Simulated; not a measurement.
## The honeycomb SiC monolayer under a gate

Wanted: Fermi level and gate voltage of the honeycomb SiC monolayer as it is charged.

Method: plane-wave DFT, PBE-D3(BJ), built-in PAW, in the first sound run; inputs show where later runs differ.

## Step 1: The starting structure

The cell holds 2 atoms: 1 C and 1 Si. Cell: a = 3.100 Å, b = 3.100 Å, c = 31.000 Å, α = 90.0°, β = 90.0°, γ = 120.0°. Vacuum lies along c.

## Step 2: Relaxing the slab

The starting cell is a guess, so the in-plane lattice and the atoms are relaxed first, with the slab cut off from its images along the normal.

input.yaml

```yaml
crystal:
  lattice:
    - [3.1, 0.0, 0.0]
    - [-1.55, 2.6846787517, 0.0]
    - [0.0, 0.0, 31.0]
  atoms:
    - { symbol: C, position: [0.6666666667, 0.3333333333, 0.5] }
    - { symbol: Si, position: [0.3333333333, 0.6666666667, 0.5] }
  periodic: [true, true, false]
kpoints:
  mp_grid: { grid: [12, 12, 1] }
hamiltonian:
  xc: pbe
  dispersion: d3bj
scf:
  occupations: { method: fermi_dirac, width: 0.05 }
  convergence: { dr2_threshold: 1.0e-09 }
relax:
  f_tol: 0.004
  max_steps: 90
  cell: {}
output:
  write_potential: true
  write_density: true
  volumetric_format: npy
```

Run with:

```console
$ dft run input.yaml --threads 4 --pin off --max-ram 8192MiB --backend cpu --events-out ev --progress --plain --runs-dir out
```

Numbers of over 12 decimals in the logs are rounded to 6 here.

Output:

```text
Warning: relax.cell: scf.convergence.dr2_threshold = 1e-9 eV is looser than the 2e-10 eV advised for a relaxation that steers and ends on the stress (1e-10 eV for each atom of the cell: 2). What an SCF threshold leaves in a stress goes as its square root, and in the free energy as the threshold itself, and one threshold admits the most on a small cell: [figures from the program's tests cut] Set scf.convergence.dr2_threshold to 2e-10 eV or tighter. The threshold is an SCF's pass mark: one that does not reach it within its budget of iterations ends unconverged, or closes short of it on a stop that the run arms, and scf.convergence.dr2_threshold's page says what that costs each kind of run
Engine: dft, x86_64-unknown-linux-gnu
Pseudopotentials: kind: paw
Pseudopotential: C, paw, valence charge 4, recommended cutoff 420 eV (normal), C.paw
Pseudopotential: Si, paw, valence charge 4, recommended cutoff 420 eV (normal), Si.paw
Functional definition: PBE
  parameter kappa = 0.804
  parameter beta = 0.066725
  exchange = pbe_x(kappa = kappa, mu = beta*pi^2/3)
  correlation = pbe_c(beta = beta)
Crystal: 2 atoms, lattice volume = 257.998 Å³
Basis set: ecut = 420 eV, 4999 PW (Γ), exchange–correlation on 48×48×432 points (8 copies of the dense FFT grid, shifted against one another)
Bands: 8, of which v1, the nominal top of the filled ones, is band 4 counted from 1 (3 counted from 0)
Symmetry: 12 space group operations
Space group: P-6m2 (ITA 187), of the structure as read, at distance tolerance 6.4e-5 Å
k-points: 19 of 144 (time reversal used)
Non-local potential: C, projectors of the file, l = 0: 2, l = 1: 2, l = 2: 1
Non-local potential: Si, projectors of the file, l = 0: 2, l = 1: 2, l = 2: 2
PAW form: soft (Blöchl's): semilocal exchange-correlation on the pseudo side does not see the compensation charge
PAW one-centre angular grid: C, 110 points (default); XC on 64 Gauss nodes
PAW one-centre angular grid: Si, 110 points (default); XC on 64 Gauss nodes
Initial density: superposition of atomic densities (neutral atoms: chi_scale 0, normalization atom), corrected by the library's trained network
Initial wavefunctions: pseudopotential atomic-orbital guess
Functional: x = pbe(κ = 0.804, μ = 0.219515), c = pbe(β = 0.066725)
SCF iter   1: F=—  HF=-886.394463 eV  |F-HF|=—  |Δ(HF+E_count)|=         —  Δρ=9.68e-4  dr2=2.40e-3  ethr=1.77e-3  ⟨swp⟩=9.9  Hψ=1910  notcnv=0
preconditioner: auto → none  [insulator: Δε(μ)=2.531 eV  Ē_g=11.337 eV  σ=0.050 eV  W_gap=1.00  n_scr=14 (ndim 8)  ℏωp=6.5 eV  f_vac=0.833  D(μ)=0.00/eV (n_scr^D=0)  ε∞_Penn≈1.3]
SCF iter   2: F=—  HF=-886.395309 eV  |F-HF|=—  |Δ(HF+E_count)|=   8.46e-4  Δρ=4.47e-4  dr2=5.79e-4  ethr=3.00e-5  ⟨swp⟩=3.2  Hψ=499  notcnv=0
SCF iter   3: F=—  HF=-886.395813 eV  |F-HF|=—  |Δ(HF+E_count)|=   5.04e-4  Δρ=3.23e-4  dr2=3.10e-4  ethr=7.24e-6  ⟨swp⟩=2.4  Hψ=305  notcnv=0
SCF iter   4: F=—  HF=-886.395789 eV  |F-HF|=—  |Δ(HF+E_count)|=   2.35e-5  Δρ=6.50e-5  dr2=7.90e-6  ethr=3.87e-6  ⟨swp⟩=3.4  Hψ=332  notcnv=0
SCF iter   5: F=—  HF=-886.395835 eV  |F-HF|=—  |Δ(HF+E_count)|=   4.60e-5  Δρ=1.63e-5  dr2=5.45e-7  ethr=9.87e-8  ⟨swp⟩=2.5  Hψ=287  notcnv=0
SCF iter   6: F=—  HF=-886.395859 eV  |F-HF|=—  |Δ(HF+E_count)|=   2.34e-5  Δρ=2.22e-6  dr2=1.37e-8  ethr=6.81e-9  ⟨swp⟩=3.1  Hψ=285  notcnv=0
SCF iter   7: F=—  HF=-886.395859 eV  |F-HF|=—  |Δ(HF+E_count)|=   1.49e-8  Δρ=5.40e-7  dr2=1.09e-9  ethr=1.71e-10  ⟨swp⟩=2.9  Hψ=265  notcnv=0
SCF iter   8: F=-886.395859 eV  HF=-886.395859 eV  |F-HF|=1.93e-11  |Δ(HF+E_count)|=   1.00e-9  Δρ=9.13e-8  dr2=3.32e-11  ethr=1.25e-11  ⟨swp⟩=10.2  Hψ=908  notcnv=0
SCF 1 converged in 8 iterations: F = -886.395859 eV  dr2 = 3.32e-11
  greatest PAW one-centre occupation: 0.651 electrons in one spin orbital (limit 2), on the C atom at site 0 (counted from 0), in its partial waves of l = 0
relax step   1: F+E_penalty+E_count = -886.39585887 eV  Δ(F+E_penalty+E_count) = +0.000e0 eV  max|allowed force component| = 3.978e-16 eV/Å  Δτ_max = 0.0000 Å  P = -0.641 N/m  Ω = 257.998 Å³  fix = [c, alpha, beta]  reactions: c -0.000 N/m  (8 SCF iters, accepted)
Crystal: 2 atoms, lattice volume = 257.340 Å³
Basis set: ecut = 420 eV, 4975 PW (Γ), exchange–correlation on 48×48×432 points (8 copies of the dense FFT grid, shifted against one another)
Initial density: handed on by an earlier stage of this run
Initial wavefunctions: those handed on with the density
iter 1 solved again at ethr=4.09e-6 eV; its pass at ethr=3.10e-3 eV (dr2=3.27e-4 eV) is discarded
SCF iter   1: F=—  HF=-886.396655 eV  |F-HF|=—  |Δ(HF+E_count)|=         —  Δρ=2.92e-4  dr2=3.27e-4  ethr=4.09e-6  ⟨swp⟩=1.6  Hψ=1226  notcnv=0
preconditioner: auto → none  [insulator: Δε(μ)=2.557 eV  Ē_g=11.353 eV  σ=0.050 eV  W_gap=1.00  n_scr=14 (ndim 8)  ℏωp=6.5 eV  f_vac=0.832  D(μ)=0.00/eV (n_scr^D=0)  ε∞_Penn≈1.3]
SCF iter   2: F=—  HF=-886.396570 eV  |F-HF|=—  |Δ(HF+E_count)|=   8.56e-5  Δρ=1.32e-4  dr2=4.56e-5  ethr=4.09e-6  ⟨swp⟩=2.1  Hψ=242  notcnv=0
SCF iter   3: F=—  HF=-886.396589 eV  |F-HF|=—  |Δ(HF+E_count)|=   1.93e-5  Δρ=2.95e-5  dr2=1.62e-6  ethr=5.70e-7  ⟨swp⟩=2.8  Hψ=261  notcnv=0
SCF iter   4: F=—  HF=-886.396587 eV  |F-HF|=—  |Δ(HF+E_count)|=   2.49e-6  Δρ=5.95e-6  dr2=4.36e-8  ethr=2.02e-8  ⟨swp⟩=2.8  Hψ=262  notcnv=0
SCF iter   5: F=—  HF=-886.396605 eV  |F-HF|=—  |Δ(HF+E_count)|=   1.86e-5  Δρ=1.29e-6  dr2=5.57e-9  ethr=5.46e-10  ⟨swp⟩=3.1  Hψ=280  notcnv=0
SCF iter   6: F=-886.396605 eV  HF=-886.396605 eV  |F-HF|=5.05e-11  |Δ(HF+E_count)|=   1.18e-9  Δρ=1.85e-7  dr2=9.31e-11  ethr=1.25e-11  ⟨swp⟩=10.9  Hψ=941  notcnv=0
SCF 2 converged in 6 iterations: F = -886.396605 eV  dr2 = 9.31e-11
  greatest PAW one-centre occupation: 0.652 electrons in one spin orbital (limit 2), on the C atom at site 0 (counted from 0), in its partial waves of l = 0
relax step   2: F+E_penalty+E_count = -886.39660522 eV  Δ(F+E_penalty+E_count) = -7.464e-4 eV  max|allowed force component| = 1.388e-16 eV/Å  Δτ_max = 0.0000 Å  P = -0.352 N/m  Ω = 257.340 Å³  energy of the carried Pulay correction = +8.855e-5 eV  fix = [c, alpha, beta]  reactions: c -0.000 N/m  (6 SCF iters, accepted)
Crystal: 2 atoms, lattice volume = 256.542 Å³
iter 1 solved again at ethr=6.06e-6 eV; its pass at ethr=3.10e-3 eV (dr2=4.85e-4 eV) is discarded
SCF iter   1: F=—  HF=-886.397096 eV  |F-HF|=—  |Δ(HF+E_count)|=         —  Δρ=3.56e-4  dr2=4.84e-4  ethr=6.06e-6  ⟨swp⟩=1.6  Hψ=1231  notcnv=0
preconditioner: auto → none  [insulator: Δε(μ)=2.569 eV  Ē_g=11.374 eV  σ=0.050 eV  W_gap=1.00  n_scr=14 (ndim 8)  ℏωp=6.6 eV  f_vac=0.832  D(μ)=0.00/eV (n_scr^D=0)  ε∞_Penn≈1.3]
SCF iter   2: F=—  HF=-886.396963 eV  |F-HF|=—  |Δ(HF+E_count)|=   1.33e-4  Δρ=1.61e-4  dr2=6.66e-5  ethr=6.05e-6  ⟨swp⟩=2.1  Hψ=253  notcnv=0
SCF iter   3: F=—  HF=-886.396975 eV  |F-HF|=—  |Δ(HF+E_count)|=   1.24e-5  Δρ=3.61e-5  dr2=2.44e-6  ethr=8.33e-7  ⟨swp⟩=2.8  Hψ=268  notcnv=0
SCF iter   4: F=—  HF=-886.396974 eV  |F-HF|=—  |Δ(HF+E_count)|=   1.28e-6  Δρ=7.60e-6  dr2=7.34e-8  ethr=3.05e-8  ⟨swp⟩=2.7  Hψ=253  notcnv=0
SCF iter   5: F=—  HF=-886.396993 eV  |F-HF|=—  |Δ(HF+E_count)|=   1.91e-5  Δρ=1.61e-6  dr2=8.58e-9  ethr=9.18e-10  ⟨swp⟩=3.0  Hψ=273  notcnv=0
SCF iter   6: F=-886.396993 eV  HF=-886.396993 eV  |F-HF|=9.74e-11  |Δ(HF+E_count)|=   1.76e-9  Δρ=2.54e-7  dr2=1.79e-10  ethr=1.25e-11  ⟨swp⟩=9.4  Hψ=1115  notcnv=0
SCF 3 converged in 6 iterations: F = -886.396993 eV  dr2 = 1.79e-10
relax step   3: F+E_penalty+E_count = -886.39699269 eV  Δ(F+E_penalty+E_count) = -3.875e-4 eV  max|allowed force component| = 1.665e-16 eV/Å  Δτ_max = 0.0000 Å  P = +0.005 N/m  Ω = 256.542 Å³  energy of the carried Pulay correction = +1.963e-4 eV  fix = [c, alpha, beta]  reactions: c +0.000 N/m  (6 SCF iters, accepted)
Initial wavefunctions: pseudopotential atomic-orbital guess (no wavefunctions were taken with the density)
iter 1 solved again at ethr=1.72e-6 eV; its pass at ethr=3.10e-3 eV (dr2=1.38e-4 eV) is discarded
SCF iter   1: F=—  HF=-886.396753 eV  |F-HF|=—  |Δ(HF+E_count)|=         —  Δρ=7.44e-6  dr2=2.84e-8  ethr=1.72e-6  ⟨swp⟩=4.6  Hψ=2515  notcnv=0
eigensolver tolerance schedule: the retry pair's looser diagonalisation over-reported the residual by 4844.10 of it (diagonalisation noise at an unbounded share of the residual, at the tolerance the schedule requests for it); recorded, not acted on — ethr = c·dr2/N_el stays at c = 1.0e-1
preconditioner: auto → none  [insulator: Δε(μ)=2.555 eV  Ē_g=11.355 eV  σ=0.050 eV  W_gap=1.00  n_scr=14 (ndim 8)  ℏωp=6.6 eV  f_vac=0.832  D(μ)=0.00/eV (n_scr^D=0)  ε∞_Penn≈1.3]
SCF iter   2: F=—  HF=-886.396803 eV  |F-HF|=—  |Δ(HF+E_count)|=   5.04e-5  Δρ=4.05e-6  dr2=1.45e-8  ethr=3.55e-10  ⟨swp⟩=4.8  Hψ=395  notcnv=0
SCF iter   3: F=—  HF=-886.396803 eV  |F-HF|=—  |Δ(HF+E_count)|=   7.18e-9  Δρ=2.40e-6  dr2=1.84e-9  ethr=1.82e-10  ⟨swp⟩=2.7  Hψ=239  notcnv=0
SCF iter   4: F=-886.396803 eV  HF=-886.396803 eV  |F-HF|=7.96e-11  |Δ(HF+E_count)|=   6.87e-9  Δρ=4.01e-7  dr2=1.48e-10  ethr=1.25e-11  ⟨swp⟩=15.4  Hψ=1372  notcnv=0
SCF 4 converged in 4 iterations: F = -886.396803 eV  dr2 = 1.48e-10
relax step   4: F+E_penalty+E_count = -886.39680343 eV  Δ(F+E_penalty+E_count) = +1.893e-4 eV  max|allowed force component| = 1.665e-16 eV/Å  Δτ_max = 0.0000 Å  P = +0.000 N/m  Ω = 256.542 Å³  fix = [c, alpha, beta]  reactions: c +0.000 N/m  stress off target by 3.50e-4 N/m on what of the cell is left free  SCF on the basis re-selected at this cell (its energy is not comparable with the rows above)  (4 SCF iters)
basis re-selected at this cell: Δ(F+E_penalty+E_count) = +1.893e-4 eV, ΔP = -0.005 N/m vs the last step (what re-selecting the basis moved, of the pressure what is left beyond the Pulay correction that the steps carried, after the strain that the cell walked since its last selection, with what the two solves' SCF thresholds leave and, on support functions, any second-order correction that the steps lacked; it is no m [...]
WARN: The input density's exchange-correlation potential varies sharply where the density is thin. Do not read a vacuum level from v_tot or v_xc, or from such a field of the output density. On a cell that repeats whose density bears no net charge and no dipole along the vacuum's axis use v_es (v_loc + v_h of the components); under efield.dipole_correction with no amplitude use v_es + v_field, which holds any external [...]
SCF converged after 4 iterations
Free energy (F): -886.396803 eV
Harris-Foulkes:  -886.396803 eV  (|F-HF|=7.96e-11)
Internal energy: -886.396803 eV  (E = F + TS)
E sigma→0 (E₀):  -886.396803 eV
Fermi energy:    -3.776952 eV
--- Per-component energies (eV) ---
  E_band       = -85.114726
  E_kinetic    = 131.660878
  E_local      = -5120.934375  (includes V_loc(G=0)·N_el)
  E_nonlocal   = 52.755181
  E_hartree    = 2483.524139
  E_xc         = -103.488037
  E_vxc        = -106.498720  (∫ρ·V_xc dr)
  E_paw        = -612.054510  (= ΣΔE_a)
  E_vpaw       = -9.146202  (= ΣTr[D̂ρ^β])
  E_aug_tail   = 0.000015  (compensation charges beyond the density's cutoff)
  E_ewald      = 2282.383921
  E_disp       = -0.244015  (pairwise vdW)
  E_smearing   = -0.000000  (= −TS)
  E_closure    = 0.000000  (closes the sum)
  Σ components = -886.396803   (vs F -886.396803, Δ=0.00e0)
--- Forces (eV/Å), atoms counted from 1 ---
  atom   1  C      0.00000000     0.00000000    -0.00000000
  atom   2  Si     0.00000000    -0.00000000    -0.00000000
  max |Σ_I F_I| component: 1.11e-16 eV/Å
--- 2D stress c σ (N/m, compression-positive) ---
        0.000350      -0.000000      -0.000000
       -0.000000       0.000350      -0.000000
       -0.000000      -0.000000       0.000000
  P = ½ c Tr σ = 0.0003 N/m
--- Band table (eV; the first three rows and the last of 19) ---
  k-point 0: bands = ["-18.7339", "-8.8029", "-6.3540", "-6.3540", "-1.9576 (-1.9576°)", "-0.3295 (-0.3308°)", "0.1223", "0.3485"]
  k-point 1: bands = ["-18.6193", "-8.6829", "-6.8551", "-6.4900", "-1.7686 (-1.7686°)", "-0.1975 (-0.1985°)", "0.2750", "0.4890"]
  k-point 2: bands = ["-18.2794", "-8.3266", "-8.0579", "-6.8269", "-1.3290 (-1.3290°)", "0.1738 (0.1732°)", "0.6707", "0.8996"]
  k-point 18: bands = ["-15.1782", "-12.2930", "-10.6938", "-5.0282", "-2.4527", "1.8920", "2.2246", "3.8016"]
  ° read free of the cell's end (the report's vacuum.weakly_bound_levels)
--- Relaxed structure (3 steps of the walk, 3 accepted, 1 SCFs on fresh bases) ---
  F+E_penalty+E_count = -886.39680343 eV   max|allowed force component| = 1.665e-16 eV/Å   (the final SCF, on the basis selected at the relaxed cell)
  cell:  # Å, volume = 256.5417 Å³
    - [3.091240, 0, 0]
    - [-1.545620, 2.677093, 0]
    - [0, 0, 31.0]
  atoms:
    - { symbol: C, position: [0.666667, 0.333333, 0.5] }
    - { symbol: Si, position: [0.333333, 0.666667, 0.5] }
```

It took 4.7 s on 4 threads of Intel Xeon Platinum 8488C (Sapphire Rapids), shared host; peak memory 0.53 GiB; 14 s of CPU time.

The steps of the relaxation:

```csv
step,energy less that of the first step (eV),largest force component (eV/Å),volume (Å³)
1,0.0000,0.0000,258.00
2,-0.0007,0.0000,257.34
3,-0.0011,0.0000,256.54
4*,-0.0009,0.0000,256.54
```

Relaxation steps marked * repeat the geometry before them on a plane-wave basis chosen anew for their cell, so energy and pressure can jump there.

The run keeps the 12 symmetry operations that it works with, so distortions that break them were not tested.

```csv
cell as run,before,after,change
a (Å),3.100,3.091,-0.3 %
b (Å),3.100,3.091,-0.3 %
```

The relaxed structure:

```
C Si
1.0
     3.09124    0.00000    0.00000
    -1.54562    2.67709    0.00000
     0.00000    0.00000   31.00000
C Si
1 1
Cartesian
  1.5456 0.8924 15.5000
  0.0000 1.7847 15.5000
```

This step gave:

```yaml
gap_on_the_k_mesh: 2.555 eV
```

The lattice constant a goes from 3.100 to 3.091 Å.

[end of part 1 of 4]

[Logs are printed without paths, hosts, clocks, repeated set-up lines and the standing remarks that a program may print on its own settings, such as how far it seeks lower states.]

[Hosts, paths, dates, database ids (printed as entryN), source tags and the programs' standing remarks are cut or masked in the printed files.]

[Maps of the electrostatic potential energy from the program leave out the sawtooth potential of an applied field or a dipole correction, so their vacuum need not be flat; planar profiles and work functions include it.]
